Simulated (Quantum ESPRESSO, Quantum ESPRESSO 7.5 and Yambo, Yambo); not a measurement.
# Excitons of Bi (buckled honeycomb monolayer) on ever denser meshes

Aim: follow the lowest exciton of Bi (buckled honeycomb monolayer) as the mesh is refined.

Method: PBE and many-body steps on it, plane waves, in Quantum ESPRESSO 7.5 and Yambo 5.3.0.

## 1. The starting structure

The cell holds 2 atoms: 2 Bi. Its edges and angles: a = 4.360 Å, b = 4.360 Å, c = 14.000 Å, α = 90.0°, β = 90.0°, γ = 120.0°. Vacuum lies along c.

As a file:

```cif
data_structure
_symmetry_space_group_name_H-M 'P 1'
_symmetry_Int_Tables_number 1
_cell_length_a 4.3597
_cell_length_b 4.3597
_cell_length_c 14.0000
_cell_angle_alpha 90.000
_cell_angle_beta 90.000
_cell_angle_gamma 120.000
_cell_volume 230.45
loop_
_atom_site_label
_atom_site_type_symbol
_atom_site_fract_x
_atom_site_fract_y
_atom_site_fract_z
_atom_site_occupancy
Bi1 Bi 0.33333 0.66667 0.43857 1
Bi2 Bi 0.66667 0.33333 0.56143 1
```

The structure was relaxed with PBE. The runs that relaxed it are not among those shown. Spin-orbit coupling is left out unless a step names it.

## 2. Empty states on the mesh, 6×6×1 mesh, 180 bands

This step: Quantum ESPRESSO 7.5; DFT, PBE, plane waves, norm-conserving pseudopotentials.

The sums over transitions need many empty states on a uniform mesh; this step solves for them.

Input file pw.in:

```
&control
  calculation = 'nscf'
  prefix = 'x'
  outdir = 'o'
  pseudo_dir = 'pseudo'
/
&system
  ibrav = 0
  nat = 2
  ntyp = 1
  ecutwfc = 76.0
  nbnd = 180
  force_symmorphic = .true.
/
&electrons
  conv_thr = 1e-9
  electron_maxstep = 80
  diago_full_acc = .true.
  diago_thr_init = 5e-6
/
ATOMIC_SPECIES
  Bi 208.98 Bi.upf
CELL_PARAMETERS angstrom
  4.3596855297 0.0000000001 0.0000000000
  -2.1798427649 3.7755984212 0.0000000000
  0.0000000000 0.0000000000 14.0000000000
ATOMIC_POSITIONS crystal
  Bi 0.3333333333 0.6666666667 0.4385682884
  Bi 0.6666666667 0.3333333333 0.5614317116
K_POINTS automatic
  6 6 1 0 0 0
```

Launch:

```bash
$ OMP_NUM_THREADS=1 mpirun -n 4 pw.x -nk 4 -in pw.in > pw.out
```

Log:

```text
Program PWSCF v.7.5 starts

     This program is part of the open-source Quantum ESPRESSO suite
     for quantum simulation of materials; please cite
         "P. Giannozzi et al., J. Phys.:Condens. Matter 21 395502 (2009);
         "P. Giannozzi et al., J. Phys.:Condens. Matter 29 465901 (2017);
         "P. Giannozzi et al., J. Chem. Phys. 152 154105 (2020);
     in publications or presentations arising from this work. More details at

     Atomic positions and unit cell read from directory:
     o/x.save/

     Message from routine setup:
[...]
21.4974  22.1760  22.1814  22.4687  22.6380  22.8936  22.9213  23.1723
     [... 11 further rows ...]
    42.4498  42.6306  42.6309  42.7786  43.0942  43.4824  43.6349  43.6933
    43.9614  44.2864  44.4991  44.6582

          k = 0.0000-0.5774 0.0000 ( 17388 PWs)   bands (ev):

     [... further k-points ...]

     highest occupied, lowest unoccupied level (ev):     0.5500    1.1203

     XML data file, pseudopotentials, collected wavefunctions

=------------------------------------------------------------------------------=
   JOB DONE.
=------------------------------------------------------------------------------=
```

Wall time 81 s (4 MPI ranks of Arm Neoverse V1, shared host); peak memory 1.3 GiB; 5.4 min of CPU time.

Numbers from this step:

```yaml
gap: 0.5703 eV
k_of_the_valence_top: 0, 0, 0
k_of_the_conduction_bottom: 0, 0, 0
least_direct_gap: 0.5703 eV
k_points_computed: 7
lowest_point_of_the_top_converged_band_above_the_valence_top: 43.46 eV
```

On this mesh the gap is 0.570 eV.

The density comes from a self-consistent run that is not shown.

## 3. Conversion and set-up

This step: Yambo 5.3.0; conversion and set-up on PBE, plane waves, norm-conserving pseudopotentials.

The states are converted to the many-body program's format and the q mesh is built.

Launch:

```bash
$ (cd o/x.save; p2y > p2y.log; mv SAVE ../..); yambo > setup.log
```

Log:

```text
 Yambo, version 5.3.0

 [02] CORE Variables Setup
 =========================

  [02.01] Unit cells
  ==================

  Cell kind             :  HCP
  Atoms in the cell     :  Bi
  number of Bi atoms    :  2

  List of atomic masses
  Mass of Bi    :  208.9800

  List of atomic coordinates    : [cc]
  Bi1       : -0.47492E-09   4.7566       11.603      order 1
  Bi2       :   4.11931   2.37828  14.85333  order 2

  Alat factors          :   8.23861   7.13485  26.45617 [a.u.]
  Direct lattice volume :   1555.13    [a.u.]
  Direct lattice vectors:  A[ 1 ]  A[ 2 ]  A[ 3 ]
[...]
BZ  Q-points                                      :   36

 K/Q-points units:
 rlu = crystal or reduced units; cc = cartesian coordinates; iku = interal k-units

 Q [1]          [rlu]:  0.000000  0.000000  0.000000
 Q [2]          [rlu]:  0.60320E-17  0.16667       0.0000
 Q [3]          [rlu]:  0.12064E-16  0.33333       0.0000
 Q [4]          [rlu]: -0.18096E-16 -0.50000       0.0000
 Q [5]          [rlu]:  0.166667  0.166667  0.000000
 Q [6]          [rlu]:  0.166667  0.333333  0.000000
 Q [7]          [rlu]:  0.333333  0.333333  0.000000

  [03.01] X indexes
  =================

   [03.01.01] Sigma indexes
   ========================

 [06] Game Over & Game summary
```

Hardware: 1 MPI rank.

## 4. Screening and self-energy, 6×6×1 mesh, 180 bands, screening to 142.9 eV

G0W0 replaces the xc potential by the self-energy, built once from these orbitals. Only a window of levels is corrected, while the sums run over the empty bands that the input names.

This step: G0W0 on PBE, plane waves, norm-conserving pseudopotentials.

Input file gw1.in:

```
HF_and_locXC
gw0
dyson
ppa
em1d
rim_cut
rim_w
RandQpts= 3000000
RandGvec= 100 RL
CUTGeo= "slab z"
RandGvecW= 9 RL
EXXRLvcs= 76 Ry
VXCRLvcs= 304 Ry
Chimod= "HARTREE"
% BndsRnXp
 1 | 180 |
%
NGsBlkXp= 10.5 Ry
% LongDrXp
 1 | 1 | 0 |
%
% GbndRnge
 1 | 180 |
%
DysSolver= "n"
ExtendOut
PPAPntXp= 27.21138 eV
% QPkrange
 1 | 7 | 21 | 26 |
%
```

Launch:

```bash
$ OMP_NUM_THREADS=1 mpirun -n 4 yambo -F gw1.in -J gw1 -C gw1 > gw1.log
```

Log:

```text
 Yambo, version 5.3.0

 [02] CORE Variables Setup
 =========================

  [... cell, symmetries and grids as in the set-up ...]

  [02.05] Energies & Occupations
  ==============================

  [X] === General ===
  [X] Electronic Temperature                        :  0.000000  0.000000 [eV K]
  [X] Bosonic    Temperature                        :  0.000000  0.000000 [eV K]
  [X] Finite Temperature mode                       : no
  [X] El. density                                   :  0.19961E+24 [cm-3]
[...]
Sc bands terminator                              : no
  Sx RL components                                 :  17425

  QP @ state[ 1 ] K range                          :   1   7
  QP @ state[ 1 ] b range                          :  21  26
  GF energies kind                                 : Perdew, Burke & Ernzerhof(X)+Perdew, Burke & Ernzerhof(C)
  GF WF`s kind                                     : Perdew, Burke & Ernzerhof(X)+Perdew, Burke & Ernzerhof(C)
  Xs energies kind                                 : Perdew, Burke & Ernzerhof(X)+Perdew, Burke & Ernzerhof(C)
  Xs WF`s kind                                     : Perdew, Burke & Ernzerhof(X)+Perdew, Burke & Ernzerhof(C)

 [14] Game Over & Game summary
```

This step gave:

- G0W0 gap on the mesh: 1.032 eV
- starting gap on the mesh: 0.5703 eV
- k of the valence top: 0, 0, 0
- k of the conduction bottom: 0, 0, 0
- least direct G0W0 gap on the computed points: 1.032 eV

The gap on the mesh goes from 0.57 eV to 1.03 eV, a correction of +0.46 eV.

The gap opens by 0.462 eV; the next steps shift the empty bands rigidly by 0.462 eV.

## 5. Excitons

Light makes an electron and a hole together. The Bethe-Salpeter equation adds their screened attraction and their exchange, in a window of bands around the gap.

This step: Bethe-Salpeter equation on PBE with a scissors shift, plane waves, norm-conserving pseudopotentials.

Input file bse2.in:

```
optics
bss
bse
em1s
dipoles
rim_cut
rim_w
RandQpts= 3000000
RandGvec= 100 RL
CUTGeo= "slab z"
RandGvecW= 9 RL
Chimod= "HARTREE"
BSKmod= "SEX"
BSEmod= "resonant"
BSSmod= "d"
BSENGexx= 30 Ry
BSENGBlk= 6 Ry
% BSEQptR
 1 | 1 |
%
% BSEBands
 21 | 29 |
%
% BEnRange
 0 | 6 | eV
%
% BDmRange
 0.1 | 0.1 | eV
%
BEnSteps= 121
% BLongDir
 1 | 0 | 0 |
%
% BndsRnXs
 1 | 96 |
%
NGsBlkXs= 6 Ry
% LongDrXs
 1 | 1 | 0 |
%
% KfnQP_E
 0.462 | 1.0 | 1.0 |
%
WRbsWF
```

Launch:

```bash
$ OMP_NUM_THREADS=1 mpirun -n 4 yambo -F bse2.in -J bse2 -C bse2 > bse2.log
```

Log:

```text
 Yambo, version 5.3.0

 [02] CORE Variables Setup
 =========================

  [... cell, symmetries and grids as in the set-up ...]

  [02.05] Energies & Occupations
  ==============================

  [X] === General ===
  [X] Electronic Temperature                        :  0.000000  0.000000 [eV K]
  [X] Bosonic    Temperature                        :  0.000000  0.000000 [eV K]
  [X] Finite Temperature mode                       : no
  [X] El. density                                   :  0.19961E+24 [cm-3]
  [X] Fermi Level                                   :  0.550015 [eV]

  [X] === Gaps and Widths ===
  [X] Conduction Band Min                           :  0.570326 [eV]
  [X] Valence Band Max                              :  0.000000 [eV]
  [X] Filled Bands                                  :  23
  [X] Empty Bands                                   :   24  180
  [X] Direct Gap                                    :  0.570326 [eV]
  [X] Direct Gap localized at k                     :  1
  [X] Indirect Gap                                  :  0.570326 [eV]
  [X] Indirect Gap between kpts                     :  1  1
  [X] Last valence band width                       :  1.915096 [eV]
  [X] 1st conduction band width                     :  1.328704 [eV]

 [03] Transferred momenta grid and indexing
 ==========================================

 [BZ sampling] Q-grid is User defined and/or read from the database

 IBZ Q-points                                      :   7
 BZ  Q-points                                      :   36

 K/Q-points units:
 rlu = crystal or reduced units; cc = cartesian coordinates; iku = interal k-units

 Q [1]          [rlu]:  0.000000  0.000000  0.000000
 Q [2]          [rlu]:  0.60320E-17  0.16667       0.0000
 Q [3]          [rlu]:  0.12064E-16  0.33333       0.0000
 Q [4]          [rlu]: -0.18096E-16 -0.50000       0.0000
 Q [5]          [rlu]:  0.166667  0.166667  0.000000
 Q [6]          [rlu]:  0.166667  0.333333  0.000000
 Q [7]          [rlu]:  0.333333  0.333333  0.000000

  [03.01] X + BSE indexes
  =======================

   [03.01.01] Sigma indexes
   ========================

 [04] Coloumb potential Random Integration (RIM)
 ===============================================

 Performing RIM of v_slab

  [04.01] RIM initialization
  ==========================

  * Diagonal components only detected *

  8 x (sBL volume)        :  0.035446 [a.u.]
  sBZ random points       :  3000000
  Points outside the sBZ  :  24000829
  RL volume               :  0.159505 [a.u.]
  Integrated volume       :  0.159499 [a.u.]

  [04.02] RIM integrals
  =====================

  Gamma point sphere radius             :  0.034463 [a.u.]
  Points outside the sphere             :  2398884
  [Int_sBZ(q=0) 1/q^2]*(Vol_sBZ)^(-1/3) =:  7.337852
                                 should be <:  7.795600

  Summary of Coulomb integrals for non-metallic bands |Q|[au] RIM/Bare

  Q [1] 0.100000E-4 0.941281 * Q [2] 0.146772 0.935443
  Q [5] 0.254217 1.003226 * Q [3] 0.293545 1.009682
  Q [6] 0.388323 1.013085 * Q [4] 0.440317 1.012104
  Q [7] 0.508434 1.010324
  Non-periodic chartesian directions : none
  Optical renormalization            :  26.45617 [au]
  Polarizability dimension           : length

 [05] Coloumb potential CutOffslab
 =================================

 Cut directionsZ
 Slab Cutoff:Z
 Symmetry test passed : yes

 [06] External/Internal QP corrections
 =====================================

 [QP_apply] Action to be applied: USER defined scissor

  [06.01]  QP corrections report
  ==============================

  [K+QP] === General ===
  [K+QP] Electronic Temperature                     :  0.000000  0.000000 [eV K]
  [K+QP] Bosonic    Temperature                     :  0.000000  0.000000 [eV K]
  [K+QP] Finite Temperature mode                    : no
  [K+QP] El. density                                :  0.19961E+24 [cm-3]
  [K+QP] Fermi Level                                :  0.000000 [eV]

  [K+QP] === Gaps and Widths ===
[...]
=============================

 [WR./bse2//ndb.em1s]------------------------------------------------------------
  Brillouin Zone Q/K grids (IBZ/BZ)                :    7   36    7   36
  RL vectors                                       :  20549 [WF]
  Coulomb cutoff potential                         : slab z
  Electronic Temperature                           :  0.000000 [K]
  Bosonic    Temperature                           :  0.000000 [K]
  Static diel. fun.  energies                      : Perdew, Burke & Ernzerhof(X)+Perdew, Burke & Ernzerhof(C)
  wavefunctions                                    : Perdew, Burke & Ernzerhof(X)+Perdew, Burke & Ernzerhof(C)
  Global Gauge                                     : length
  X matrix size                                    :   435
  X band range                                     :    1   96
  X e/h energy range                               : -1.000000 -1.000000 [eV]
  X Time ordering                                  : T
  X Hxc Kernel                                     : HARTREE
  X Drude frequency                                :  0.000000  0.000000
  X poles                                          :  100.0000 [o/o]
  RL vectors in the sum                            :  20549
  [r,Vnl] included                                 : yes
  Field direction                                  :  0.707107E-5  0.707107E-5   0.00000
  BZ energy Double Grid                            : no
  BZ energy DbGd points                            : 0
  BZ Q point size factor                           : -1.000000
  X Optical Averaged directions                    : none

 [09] Bethe Salpeter Equation driver
 ===================================

 [WARNING] Coulomb cutoff at q=0. Default/Suggested Lkind= bar

  [09.01] Bethe Salpeter Equation @q1
  ===================================

   [09.01.01] Transition pre-analysis @q1
   ======================================

   [09.01.02] Transition Groups build-up @q1
   =========================================

   [BSK] Transition groups (total):  14
   [BSK] Size (resonant):   648
   [BSK]         (total):   648
   [BSK] N. of matrices :  1

   [09.01.03] Loading Dipoles @q1
   ==============================

   [09.01.04] Independent Particles properties @q1
   ===============================================

   Optical renormalization       :  26.45617 [a.u.]
   Polarizability dimension      : length

   ==========================================================

   [BSE] Exchange components :   4313
   [BSE] Correlation components :   435  1617

    [09.01.05.01] RIM-W interpolation
    =================================

    [WARNING] RIM-W works only for 2D semiconductors with slab cutoff
    Found compatible q grid: 2D
    q_min[ 1 ]:  0.16667      0.36100E-11   0.0000     [rlu]
     0.166667  0.083333  0.000000 [iku]
    q_min[ 2 ]:  0.37314E-11  0.16667       0.0000     [rlu]
    -0.68290E-12  0.16667       0.0000     [iku]
    G-vectors :  13
    G-vectors loaded:  139
    Number of interpolated frequencies:  1

    Evaluating coefficients q = 0

    [09.01.05.02] RIM-W integrals
    =============================

    8 x (sBL volume)        :  0.035446 [a.u.]
    sBZ random points       :  3000000
    Points outside the sBZ  :  24000829
    RL volume               :  0.159505 [a.u.]
    Integrated volume       :  0.159499 [a.u.]

    [09.01.05.03] RIM integrals
    ===========================

    Comparison between head Wc = W - v averages: < Wc > [au] RIM-W/RIM

     < -Wc [Q = 1] > 0.464491E-1 0.228175E-3 * < -Wc [Q = 2] > 0.005799 0.005662
     < -Wc [Q = 3] > 0.001170 0.001149 * < -Wc [Q = 4] > 0.400715E-3 0.396382E-3
     < -Wc [Q = 5] > 0.001689 0.001658 * < -Wc [Q = 6] > 0.572362E-3 0.566809E-3
     < -Wc [Q = 7] > 0.268545E-3 0.266766E-3

    Comparison between head Wc = W - v averages: < Wc > [au] RIM-W/RIM

     < -Wc [G = 1,G`=0] > 0.464491E-1 0.228175E-3 * < -Wc [G = 2,G`=0] >-0.001423 0.000000
     < -Wc [G = 3,G`=0] >-0.001423 0.000000 * < -Wc [G = 4,G`=0] > 0.623888E-5  0.00000
     < -Wc [G = 5,G`=0] > 0.622529E-5  0.00000 * < -Wc [G = 6,G`=0] > 0.730955E-4  0.00000
     < -Wc [G = 7,G`=0] > 0.731089E-4  0.00000 * < -Wc [G = 8,G`=0] >-0.590321E-5  0.00000
     < -Wc [G = 9,G`=0] >-0.610291E-5  0.00000 * < -Wc [G = 10,G`=0] >-0.588214E-5  0.00000
     < -Wc [G = 11,G`=0] >-0.606134E-5  0.00000 * < -Wc [G = 12,G`=0] >-0.607236E-5  0.00000
     < -Wc [G = 13,G`=0] >-0.604785E-5  0.00000

    [09.01.05.04] Screened interaction header I/O
    =============================================

    [09.01.05.05] Main kernel loop
    ==============================

    [09.01.05.06] Wave-Function Phases
    ==================================

    [BSE] WF phases found       :  77.51323 [o/o]

   [09.01.06] BSE solver(s) @q1
   ============================

   [09.01.07] Diago Solver @q1
   ===========================

 [12] Game Over & Game summary
```

This step gave:

- transitions in the window: 648
- direct gap of the transition levels: 1.032 eV
- lowest state: 0.6440 eV
- first strong exciton (over a fiftieth of the strongest listed): 0.6440 eV
- binding of the lowest state below the direct gap: 0.3883 eV

The lowest state lies at 0.644 eV, 0.388 eV under the direct gap.

Lines within 3 meV are set at the lowest of them, and the highest group, which the list may cut short, is left out. Lines of the exciton spectrum (strongest = 100):

```csv
position (eV),lines merged,"strength, relative"
0.644,2,100
1.386,1,0.0
1.794,1,0.0
1.822,2,37
1.846,2,0.0
1.859,1,0.0
2.016,2,5.4
2.047,1,0.1
2.061,2,0.1
2.103,1,0.0
2.229,5,13
2.254,2,0.5
```

The Im polarisability of the sheet has structure finer than the step of the table below, so its rows give means over 0.25 eV, whole bins alone (the curve runs from 0 to 6 eV). Peaks (eV: height): BSE 0.650: 157, 1.800: 59.9; no electron-hole interaction 1.050: 140, 2.250: 53.2.

Sheet polarisability (bohr); field along x; broadening 0.1 eV; transition window only. Limits: finite bands, cutoff and mesh; no spin-orbit coupling; exciton not shown settled in the k mesh. The Im polarisability of the sheet by photon energy; means over each step:

```csv
photon energy (eV),BSE,no electron-hole interaction
0.25,11.0,2.63
0.50,65.8,5.50
0.75,84.2,19.6
1.00,14.4,98.2
1.25,6.77,33.4
1.50,9.17,8.25
1.75,40.1,5.84
2.00,30.4,13.1
2.25,22.1,40.3
2.50,11.4,26.4
2.75,12.2,20.9
3.00,17.0,13.8
3.25,14.9,15.7
3.50,7.28,15.0
3.75,5.71,15.4
4.00,7.35,9.23
4.25,5.39,9.47
4.50,5.01,6.44
4.75,3.62,7.62
5.00,2.56,6.80
5.25,1.31,5.37
5.50,0.961,3.12
5.75,0.746,1.70
```

(Continued in part 2 of 3.)

[Paths, hosts, dates, memory and timing lines, banners, echoed tables and standing remarks are left out of the program output.]

[Logs are printed without paths, hosts, clocks, repeated set-up lines and the standing remarks that a program may print on its own settings, such as how far it seeks lower states.]

[Runs of the session that timed out or met a known fault of the program may be left out.]

[Hosts, paths, dates, database ids (printed as entryN), source tags and the programs' standing remarks are cut or masked in the printed files.]
